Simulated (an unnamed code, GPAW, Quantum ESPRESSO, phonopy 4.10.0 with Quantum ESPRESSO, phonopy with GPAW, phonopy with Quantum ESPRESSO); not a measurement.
## KAl3 (Fm-3m): modes at Γ in several programs

Wanted: relaxed cell and Γ modes of KAl3 (Fm-3m), from more than one program.

Method: DFT LDA, scalar-relativistic, plane waves, JTH PAW pseudopotentials (first level), in Quantum ESPRESSO 7.5.

The structure was built from a prototype and need not be the compound's stable phase.

### 1. The structure

Symmetry: Fm-3m, No. 225, cubic system. Conventional cell: a = 7.756 Å, b = 7.756 Å, c = 7.756 Å, α = 90.00°, β = 90.00°, γ = 90.00°. Nearest to K lie 8 Al at 3.36 Å. Al has 8 Al at 3.36 Å nearest. Nearest to Al lie 4 Al at 3.36 Å and 4 K at 3.36 Å. Farther neighbours are not listed.

### 2. A probe with smearing

A cheap run with smearing and empty bands tells whether the crystal has a gap, which sets the smearing width and the k meshes later on.

This step: DFT PBEsol, scalar-relativistic, plane waves, PAW; PAW set soft_1 (unnamed code).

File input.yaml:

```yaml
crystal:
  lattice:
    - [-3.87798244, 0.0, 3.87798244]
    - [0.0, 3.87798244, 3.87798244]
    - [-3.87798244, 3.87798244, 0.0]
  atoms:
    - { symbol: K, position: [0.0, 0.0, 0.0] }
    - { symbol: Al, position: [0.5, 0.5, 0.5] }
    - { symbol: Al, position: [0.75, 0.75, 0.75] }
    - { symbol: Al, position: [0.25, 0.25, 0.25] }
kpoints:
  mp_grid: { grid: [4, 4, 4] }
hamiltonian:
  xc: pbesol
  pseudopotentials: { kind: paw, paw: { folder: soft_1 }, xc_functional: pbe }
scf:
  occupations: { method: gaussian, width: 0.1 }
output:
  forces: true
  stress: true
  eigenvalues: true
```

Launch:

```bash
$ dft run input.yaml --threads 4 --pin off --max-ram 9216MiB --backend cpu --events-out ev --progress --plain --runs-dir out
```

Numbers of over 12 decimals in the logs are rounded to 6 here.

The log of the run:

```text
Engine: dft, aarch64-unknown-linux-gnu
Pseudopotentials: kind: paw
Pseudopotential: K, paw, valence charge 9, recommended cutoff 420 eV (normal), soft_1/K.paw
Pseudopotential: Al, paw, valence charge 3, recommended cutoff 420 eV (normal), soft_1/Al.paw
Functional definition: PBEsol
  exchange = pbesol_x
  correlation = pbesol_c
Crystal: 4 atoms, lattice volume = 116.640 Å³
Basis set: ecut = 420 eV, 2229 PW (Γ), exchange–correlation on 80×80×80 points (8 copies of the dense FFT grid, shifted against one another)
Bands: 13, of which v1, the nominal top of the filled ones, is band 9 counted from 1 (8 counted from 0)
Symmetry: 48 space group operations
Space group: Fm-3m (ITA 225), of the structure as read, at distance tolerance 4.9e-5 Å
k-points: 8 of 64
Non-local potential: K, projectors of the file, l = 0: 3, l = 1: 2, l = 2: 2
Non-local potential: Al, projectors of the file, l = 0: 2, l = 1: 2, l = 2: 1
[...]
E_smearing   = -0.008999  (= −TS)
  E_closure    = -0.000000  (closes the sum)
  Σ components = -3087.467722   (vs F -3087.467722, Δ=0.00e0)
--- Forces (eV/Å), atoms counted from 1 ---
  atom   1  K      0.00000000     0.00000000    -0.00000000
  atom   2  Al    -0.00000000    -0.00000000    -0.00000000
  atom   3  Al     0.00000000     0.00000000    -0.00000000
  atom   4  Al    -0.00000000    -0.00000000     0.00000000
  max |Σ_I F_I| component: 1.39e-17 eV/Å
--- Stress (GPa, compression-positive) ---
       -6.092735      -0.000000      -0.000000
       -0.000000      -6.092735       0.000000
       -0.000000       0.000000      -6.092735
  P = ⅓ Tr σ = -6.0927 GPa (-60.927 kbar)
--- Band table (eV; the first three rows and the last of 8) ---
  k-point 0: bands = [... 5 lower, 1.8958, 3.4927, 3.5508, 3.5508, 3.5508, 4.4399, 4.4399, 4.4399]
  k-point 1: bands = [... 5 lower, 0.5261, 2.1967, 3.2602, 3.2602, 4.5728, 4.5812, 4.5812, 6.7080]
  k-point 2: bands = [... 5 lower, -1.1015, 1.8592, 3.0348, 3.0348, 4.6520, 4.6520, 4.7251, 7.3076]
  k-point 7: bands = [... 5 lower, -0.5522, -0.5522, 1.6912, 4.1875, 4.1875, 5.6514, 6.3950, 7.3454]
[key lines of the parts left out:]
SCF converged after 7 iterations
Free energy (F): -3087.467722 eV
Fermi energy:    4.128699 eV
```

It took 0.54 s on 4 threads of Arm Neoverse V1, shared host; peak memory 0.33 GiB.

Worked out from the results:

* pressure: -6.093 GPa
* volume per atom: 29.16 Å³
* gap on the k-mesh: 0 eV

No gap opens on this mesh, so smearing is kept; the start stands at -6.1 GPa.

### 3. Relaxing the cell, Quantum ESPRESSO LDA

A level has its own equilibrium cell, which is sought here; levels that aren't relaxed below take the first one's cell. Plane waves with JTH PAW potentials: the basis doesn't move with the atoms and converges with the cutoff.

This step: DFT LDA, scalar-relativistic, plane waves, JTH PAW pseudopotentials (Quantum ESPRESSO 7.5).

File relax.py:

```python
import os
import numpy as np
from ase.io import read, write
from ase.calculators.espresso import Espresso, EspressoProfile
from ase.constraints import FixSymmetry
from ase.optimize import BFGS
from ase.filters import FrechetCellFilter

def calculator(label):
    return Espresso(profile=EspressoProfile(command='mpirun -n 4 pw.x -nk 4', pseudo_dir=os.path.abspath('pseudo')), directory=label,
                    pseudopotentials={'K': 'K.upf', 'Al': 'Al.upf'}, kpts=(10, 10, 10),
                    input_data=dict(ecutwfc=54.0, ecutrho=270.0, occupations='smearing', smearing='fd', degauss=0.00735, conv_thr=1e-10,
                                    mixing_beta=0.7, electron_maxstep=200, tprnfor=True, tstress=True, disk_io='none'))

atoms = read('POSCAR')
atoms.set_constraint(FixSymmetry(atoms, symprec=1e-3))
atoms.calc = calculator('relax')
opt = BFGS(FrechetCellFilter(atoms), trajectory='relax.traj')
if not opt.run(fmax=0.002, steps=80):
    raise RuntimeError('relaxation not converged')
print('cell', atoms.cell.cellpar().round(4), 'volume per atom', round(atoms.get_volume() / len(atoms), 4))
```

File POSCAR:

```
K  Al
 1.0000000000000000
    -3.8779824399999998    0.0000000000000000    3.8779824399999998
     0.0000000000000000    3.8779824399999998    3.8779824399999998
    -3.8779824399999998    3.8779824399999998    0.0000000000000000
 K   Al 
   1   3
Direct
 -0.0000000000000000  0.0000000000000000 -0.0000000000000000
  0.5000000000000000  0.5000000000000000  0.5000000000000000
  0.7500000000000000  0.7500000000000000  0.7500000000000000
  0.2500000000000000  0.2500000000000000  0.2500000000000000
```

Launch:

```bash
$ python relax.py
```

The log of the run:

```text
[clock times left out]
Step          Energy          fmax
BFGS:    0    -3027.905956        1.167538
BFGS:    1    -3027.963748        1.143267
BFGS:    2    -3028.544754        0.766956
BFGS:    3    -3028.842900        0.188884
BFGS:    4    -3028.856346        0.055654
BFGS:    5    -3028.857547        0.002697
BFGS:    6    -3028.857549        0.000057
cell [ 4.8789  4.8789  4.8789 60.     60.     60.    ] volume per atom 20.5306
```

The steps of the relaxation:

```csv
step,energy less that of the first step (eV),volume (Å³)
1,0.0000,116.64
2,-0.0578,115.19
3,-0.6388,99.14
4,-0.9369,85.33
5,-0.9504,81.25
6,-0.9516,82.16
7,-0.9516,82.12
```

```csv
"conventional cell, symmetrised",before,after,change
a (Å),7.756,6.900,-11.0 %
b (Å),7.756,6.900,-11.0 %
c (Å),7.756,6.900,-11.0 %
volume (Å³/atom),29.16,20.53,-29.6 %
```

Final coordinates:

```xyz
4
Lattice="-3.4499 0.0000 3.4499 0.0000 3.4499 3.4499 -3.4499 3.4499 0.0000" Properties=species:S:1:pos:R:3 pbc="T T T"
K     0.0000    0.0000    0.0000
Al   -3.4499    3.4499    3.4499
Al   -5.1749    5.1749    5.1749
Al   -1.7250    1.7250    1.7250
```

Numbers from this step:

```
volume per atom : 20.53 Å³
```

The cutoff is raised for this step, since the stress converges more slowly than the forces and a low one would shrink the cell.

### 4. Displaced cells, Quantum ESPRESSO LDA (own cell)

At the zone centre all cells move alike, so single atoms of the unit cell are moved, by 0.02 Å along the few directions that symmetry leaves unlike.

File forces.py:

```python
import os
import numpy as np
from ase.io import read, write
from ase.calculators.espresso import Espresso, EspressoProfile
from glob import glob

def calculator(label):
    return Espresso(profile=EspressoProfile(command='mpirun -n 4 pw.x -nk 4', pseudo_dir=os.path.abspath('pseudo')), directory=label,
                    pseudopotentials={'K': 'K.upf', 'Al': 'Al.upf'}, kpts=(10, 10, 10),
                    input_data=dict(ecutwfc=40.0, ecutrho=200.0, occupations='smearing', smearing='fd', degauss=0.00735, conv_thr=1e-10,
                                    mixing_beta=0.7, electron_maxstep=200, tprnfor=True, tstress=False, disk_io='none'))

forces = []
for name in sorted(glob('POSCAR-*')):
    atoms = read(name, format='vasp')
    atoms.calc = calculator(name.replace('POSCAR', 'disp'))
    forces.append(atoms.get_forces())
    print(name, 'energy', round(atoms.get_potential_energy(), 6), 'eV  largest force', round(float(abs(forces[-1]).max()), 5), 'eV/A', flush=True)
np.save('forces.npy', np.array(forces))
```

File POSCAR:

```
K  Al
 1.0000000000000000
    -3.4499308000000011    0.0000000000000000    3.4499308000000020
     0.0000000000000000    3.4499308000000020    3.4499308000000020
    -3.4499308000000011    3.4499308000000020    0.0000000000000000
 K   Al 
   1   3
Direct
  0.0000000000000000  0.0000000000000000 -0.0000000000000000
  0.5000000000000000  0.4999999999999999  0.5000000000000000
  0.7499999999999999  0.7500000000000000  0.7499999999999999
  0.2500000000000000  0.2500000000000000  0.2500000000000000
```

File displace.py:

```python
import phonopy
from phonopy.interface.calculator import read_crystal_structure, write_supercells_with_displacements

cell, info = read_crystal_structure('POSCAR', interface_mode='vasp')
ph = phonopy.Phonopy(cell, supercell_matrix=[1, 1, 1], primitive_matrix='P')
ph.generate_displacements(distance=0.02)
write_supercells_with_displacements('vasp', ph.supercell, ph.supercells_with_displacements)
ph.save('phonopy_disp.yaml')
print(len(ph.supercells_with_displacements), 'displaced supercells of', len(ph.supercell), 'atoms')
```

Launch:

```bash
$ python displace.py
$ python forces.py
```

The log of the run:

```text
POSCAR-001 energy -3028.852893 eV  largest force 0.08165 eV/A
POSCAR-002 energy -3028.853557 eV  largest force 0.03472 eV/A
POSCAR-003 energy -3028.853508 eV  largest force 0.03819 eV/A
```

The largest force components lie between 0.035 and 0.082 eV/Å. The forces are taken at 40 Ry, well under the cutoff of the relaxation, so they carry a larger basis error.

### 5. Force constants by phonopy, Quantum ESPRESSO LDA (own cell)

Forces over shifts give the constants, symmetry fills in the rest, and the drift of the forces is removed so that the acoustic modes vanish at Γ.

File phonons.py:

```python
import numpy as np
import phonopy

ph = phonopy.load('phonopy_disp.yaml', produce_fc=False, is_nac=False)
f = np.load('forces.npy')
ph.forces = f - f.mean(axis=1, keepdims=True)
ph.produce_force_constants()
ph.symmetrize_force_constants()
ph.run_qpoints([[0, 0, 0]])
print('THz', np.round(ph.qpoints.frequencies[0], 3))
ph.set_irreps([0, 0, 0], degeneracy_tolerance=0.05)
ph.show_irreps()
```

Launch:

```bash
$ python phonons.py
```

The log of the run:

```text
THz [-0.    -0.     0.     4.515  4.515  4.515  5.354  5.354  5.354  7.629
  7.629  7.629]

-------------------------------
  Irreducible representations
-------------------------------
q-point: [0. 0. 0.]
Point group: m-3m
Point group at q-point: m-3m

Original rotation matrices:

     1         2         3         4         5         6
 --------  --------  --------  --------  --------  --------
  1  0  0  -1  0  0   1  1  1  -1 -1 -1   0  1  0   0 -1  0
  0  1  0   0 -1  0   0  0 -1   0  0  1   1  0  0  -1  0  0
  0  0  1   0  0 -1  -1  0  0   1  0  0  -1 -1 -1   1  1  1

     7         8         9        10        11        12
 --------  --------  --------  --------  --------  --------
  0  0 -1   0  0  1   0  0  1   0  0 -1  -1  0  0   1  0  0
  1  1  1  -1 -1 -1  -1 -1 -1   1  1  1   0 -1  0   0  1  0
  0 -1  0   0  1  0   1  0  0  -1  0  0   1  1  1  -1 -1 -1

    13        14        15        16        17        18
 --------  --------  --------  --------  --------  --------
 -1 -1 -1   1  1  1   0 -1  0   0  1  0   0  0  1   0  0 -1
  0  0  1   0  0 -1  -1  0  0   1  0  0   0  1  0   0 -1  0
  0  1  0   0 -1  0   0  0 -1   0  0  1  -1 -1 -1   1  1  1

    19        20        21        22        23        24
 --------  --------  --------  --------  --------  --------
 -1  0  0   1  0  0  -1 -1 -1   1  1  1   0 -1  0   0  1  0
  0  0 -1   0  0  1   1  0  0  -1  0  0   1  1  1  -1 -1 -1
  0 -1  0   0  1  0   0  0  1   0  0 -1  -1  0  0   1  0  0

    25        26        27        28        29        30
 --------  --------  --------  --------  --------  --------
  1  0  0  -1  0  0   1  1  1  -1 -1 -1   0  1  0   0 -1  0
 -1 -1 -1   1  1  1   0 -1  0   0  1  0   0  0  1   0  0 -1
  0  1  0   0 -1  0   0  0 -1   0  0  1   1  0  0  -1  0  0

    31        32        33        34        35        36
 --------  --------  --------  --------  --------  --------
  0  0 -1   0  0  1  -1 -1 -1   1  1  1   0 -1  0   0  1  0
[...]
37        38        39        40        41        42
 --------  --------  --------  --------  --------  --------
[...]
43        44        45        46        47        48
 --------  --------  --------  --------  --------  --------
[...]
Transformation matrix:

-0.500  0.000 -0.500
 0.000  0.500  0.500
 0.500  0.500  0.000

Rotation matrices after transformation matrix:

     E         i        C4        S4       C4^2       sgh
 --------  --------  --------  --------  --------  --------
[...]
C4        S4       C4^2       sgh       C2        sgd
 --------  --------  --------  --------  --------  --------
[...]
C4^2       sgh       C2        sgd       C3        S6
 --------  --------  --------  --------  --------  --------
[...]
C2        sgd       C3        S6        C4        S4
 --------  --------  --------  --------  --------  --------
[...]
C3        S6        C2        sgd       C3        S6
 --------  --------  --------  --------  --------  --------
[...]
C4        S4        C3        S6        C4        S4
 --------  --------  --------  --------  --------  --------
[...]
0  1  0   0 -1  0   0  0  1   0  0 -1   0  0  1   0  0 -1
  1  0  0  -1  0  0   1  0  0  -1  0  0   0 -1  0   0  1  0

    C3        S6        C2        sgd       C3        S6
 --------  --------  --------  --------  --------  --------
  0 -1  0   0  1  0  -1  0  0   1  0  0   0 -1  0   0  1  0
  0  0  1   0  0 -1   0  0  1   0  0 -1   0  0 -1   0  0  1
 -1  0  0   1  0  0   0  1  0   0 -1  0   1  0  0  -1  0  0

    C2        sgd       C3        S6        C4        S4
 --------  --------  --------  --------  --------  --------
 -1  0  0   1  0  0   0  1  0   0 -1  0   1  0  0  -1  0  0
  0  0 -1   0  0  1   0  0 -1   0  0  1   0  0 -1   0  0  1
  0 -1  0   0  1  0  -1  0  0   1  0  0   0  1  0   0 -1  0

Character table:

  1 (  -0.000): T1u
    ( 3,   0.0) ( 3, 180.0) ( 1,   0.0) ( 1, 180.0) ( 1, 180.0) ( 1,   0.0)
    ( 1,   0.0) ( 1, 180.0) ( 1, 180.0) ( 1,   0.0) ( 1, 180.0) ( 1,   0.0)
    ( 1, 180.0) ( 1,   0.0) ( 1, 180.0) ( 1,   0.0) ( 0,   0.0) ( 0,   0.0)
    ( 1, 180.0) ( 1,   0.0) ( 0,   0.0) ( 0,   0.0) ( 1,   0.0) ( 1, 180.0)
    ( 0,   0.0) ( 0,   0.0) ( 1, 180.0) ( 1,   0.0) ( 0,   0.0) ( 0,   0.0)
    ( 1,   0.0) ( 1, 180.0) ( 0,   0.0) ( 0,   0.0) ( 1,   0.0) ( 1, 180.0)
    ( 0,   0.0) ( 0,   0.0) ( 1, 180.0) ( 1,   0.0) ( 0,   0.0) ( 0,   0.0)
    ( 1, 180.0) ( 1,   0.0) ( 0,   0.0) ( 0,   0.0) ( 1,   0.0) ( 1, 180.0)

  4 (   4.515): T2g
    ( 3,   0.0) ( 3,   0.0) ( 1, 180.0) ( 1, 180.0) ( 1, 180.0) ( 1, 180.0)
    ( 1, 180.0) ( 1, 180.0) ( 1, 180.0) ( 1, 180.0) ( 1,   0.0) ( 1,   0.0)
    ( 1, 180.0) ( 1, 180.0) ( 1,   0.0) ( 1,   0.0) ( 0,   0.0) ( 0,   0.0)
    ( 1,   0.0) ( 1,   0.0) ( 0,   0.0) ( 0,   0.0) ( 1, 180.0) ( 1, 180.0)
    ( 0,   0.0) ( 0,   0.0) ( 1,   0.0) ( 1,   0.0) ( 0,   0.0) ( 0,   0.0)
    ( 1, 180.0) ( 1, 180.0) ( 0,   0.0) ( 0,   0.0) ( 1, 180.0) ( 1, 180.0)
    ( 0,   0.0) ( 0,   0.0) ( 1,   0.0) ( 1,   0.0) ( 0,   0.0) ( 0,   0.0)
    ( 1,   0.0) ( 1,   0.0) ( 0,   0.0) ( 0,   0.0) ( 1, 180.0) ( 1, 180.0)

  7 (   5.354): T1u
[...]
10 (   7.629): T1u
    ( 3,   0.0) ( 3, 180.0) ( 1,   0.0) ( 1, 180.0) ( 1, 180.0) ( 1,   0.0)
    ( 1,   0.0) ( 1, 180.0) ( 1, 180.0) ( 1,   0.0) ( 1, 180.0) ( 1,   0.0)
    ( 1, 180.0) ( 1,   0.0) ( 1, 180.0) ( 1,   0.0) ( 0,   0.0) ( 0,   0.0)
    ( 1, 180.0) ( 1,   0.0) ( 0,   0.0) ( 0,   0.0) ( 1,   0.0) ( 1, 180.0)
    ( 0,   0.0) ( 0,   0.0) ( 1, 180.0) ( 1,   0.0) ( 0,   0.0) ( 0,   0.0)
    ( 1,   0.0) ( 1, 180.0) ( 0,   0.0) ( 0,   0.0) ( 1,   0.0) ( 1, 180.0)
    ( 0,   0.0) ( 0,   0.0) ( 1, 180.0) ( 1,   0.0) ( 0,   0.0) ( 0,   0.0)
    ( 1, 180.0) ( 1,   0.0) ( 0,   0.0) ( 0,   0.0) ( 1,   0.0) ( 1, 180.0)
```

Numbers from this step:

| Quantity | Value |
| --- | --- |
| highest optical zone-centre mode (no LO-TO term) | 254.5 cm⁻¹ |
| lowest optical zone-centre mode | 150.6 cm⁻¹ |

No LO-TO term; unit eigenvectors of the mass-weighted matrix. Modes at Γ, with each element's share of the kinetic energy:

```csv
mode,frequency (cm⁻¹),symmetry,K %,Al %
1,0.0,T1u,33,67
2,0.0,T1u,33,67
3,0.0,T1u,33,67
4,150.6,T2g,0,100
5,150.6,T2g,0,100
6,150.6,T2g,0,100
7,178.6,T1u,11,89
8,178.6,T1u,11,89
9,178.6,T1u,11,89
10,254.5,T1u,57,43
11,254.5,T1u,57,43
12,254.5,T1u,57,43
```

Displacements in mode 5 (150.6 cm⁻¹), the largest set to 1:
```
K1   0.00  0.00  0.00
Al2  0.00  0.00  0.00
Al3 -0.20  0.28  1.00
Al4  0.20 -0.28 -1.00
```

Displacements in mode 12 (254.5 cm⁻¹), the largest set to 1:
```
K1   1.00  0.00  0.00
Al2  0.04  0.00  0.00
Al3 -0.74  0.00  0.00
Al4 -0.74  0.00  0.00
```

The lowest optical mode at Γ lies at 151 cm⁻¹.

### 6. Relaxing the cell, GPAW LDA

A level has its own equilibrium cell, which is sought here; levels that aren't relaxed below take the first one's cell. Plane waves don't move with the atoms and converge with the cutoff; the PAW setups add fixed atomic parts.

This step: DFT LDA, scalar-relativistic, plane waves, GPAW PAW setups (GPAW 26.7.0).

File relax.py:

```python
import os
import numpy as np
from ase.io import read, write
from gpaw import GPAW, PW, FermiDirac
from ase.constraints import FixSymmetry
from ase.optimize import BFGS
from ase.filters import FrechetCellFilter

def calculator(label):
    return GPAW(mode=PW(650), xc='LDA', kpts={'size': (10, 10, 10), 'gamma': True}, occupations=FermiDirac(0.1),
                convergence={'forces': 1e-4, 'density': 1e-7}, maxiter=200, txt=label + '.txt')

atoms = read('POSCAR')
atoms.set_constraint(FixSymmetry(atoms, symprec=1e-3))
atoms.calc = calculator('relax')
opt = BFGS(FrechetCellFilter(atoms), trajectory='relax.traj')
if not opt.run(fmax=0.002, steps=80):
    raise RuntimeError('relaxation not converged')
print('cell', atoms.cell.cellpar().round(4), 'volume per atom', round(atoms.get_volume() / len(atoms), 4))
```

POSCAR is that of step 4.

Launch:

```bash
$ mpirun -n 4 gpaw python relax.py
```

The log of the run:

```text
[clock times left out]
Step          Energy          fmax
BFGS:    0      -12.610755        0.013041
BFGS:    1      -12.610762        0.012322
BFGS:    2      -12.610815        0.000035
cell [ 4.8748  4.8748  4.8748 60.     60.     60.    ] volume per atom 20.4786
cell [ 4.8748  4.8748  4.8748 60.     60.     60.    ] volume per atom 20.4786
cell [ 4.8748  4.8748  4.8748 60.     60.     60.    ] volume per atom 20.4786
cell [ 4.8748  4.8748  4.8748 60.     60.     60.    ] volume per atom 20.4786
```

Little changed from the start: no atom moved by 0.005 Å and no cell edge by 0.1 %.

Worked out from the results:

```yaml
volume_per_atom: 20.48 Å³
```

Its volume is 0.3 % below that of the first level. The cutoff is raised for this step, since the stress converges more slowly than the forces and a low one would shrink the cell.

### 7. Forces on displaced atoms, GPAW LDA (own cell)

File forces.py:

```python
import os
import numpy as np
from ase.io import read, write
from gpaw import GPAW, PW, FermiDirac
from glob import glob
from ase.parallel import parprint, world

def calculator(label):
    return GPAW(mode=PW(500), xc='LDA', kpts={'size': (10, 10, 10), 'gamma': True}, occupations=FermiDirac(0.1),
                convergence={'forces': 1e-4, 'density': 1e-7}, maxiter=200, txt=label + '.txt')

forces = []
for name in sorted(glob('POSCAR-*')):
    atoms = read(name, format='vasp')
    atoms.calc = calculator(name.replace('POSCAR', 'disp'))
    forces.append(atoms.get_forces())
    parprint(name, 'energy', round(atoms.get_potential_energy(), 6), 'eV  largest force', round(float(abs(forces[-1]).max()), 5), 'eV/A', flush=True)
if world.rank == 0:
    np.save('forces.npy', np.array(forces))
```

File POSCAR:

```
K  Al
 1.0000000000000000
    -3.4470193000000005    0.0000000000000000    3.4470192999999996
     0.0000000000000000    3.4470193000000018    3.4470192999999996
    -3.4470193000000009    3.4470193000000027    0.0000000000000000
 K   Al 
   1   3
Direct
 -0.0000000000000000  0.0000000000000000 -0.0000000000000000
  0.5000000000000001  0.5000000000000000  0.5000000000000000
  0.7500000000000000  0.7499999999999999  0.7500000000000001
  0.2500000000000001  0.2500000000000000  0.2500000000000000
```

displace.py is that of step 4.

Launch:

```bash
$ python displace.py
$ mpirun -n 4 gpaw python forces.py
```

The log of the run:

```text
POSCAR-001 energy -12.581592 eV  largest force 0.08176 eV/A
POSCAR-002 energy -12.582253 eV  largest force 0.03517 eV/A
POSCAR-003 energy -12.582196 eV  largest force 0.0386 eV/A
```

Numbers from this step:

```yaml
net_force_left_over_by_displaced_cell: 0, 0, 0 eV/Å
```

The largest force components lie between 0.035 and 0.082 eV/Å.

(Part 1 of 2 ends here.)

[Host names and launcher messages were left out of these logs when they were recorded.]

[Logs are printed without paths, hosts, clocks, repeated set-up lines and the standing remarks that a program may print on its own settings, such as how far it seeks lower states.]

[Hosts, paths, dates, database ids (printed as entryN), source tags and the programs' standing remarks are cut or masked in the printed files.]
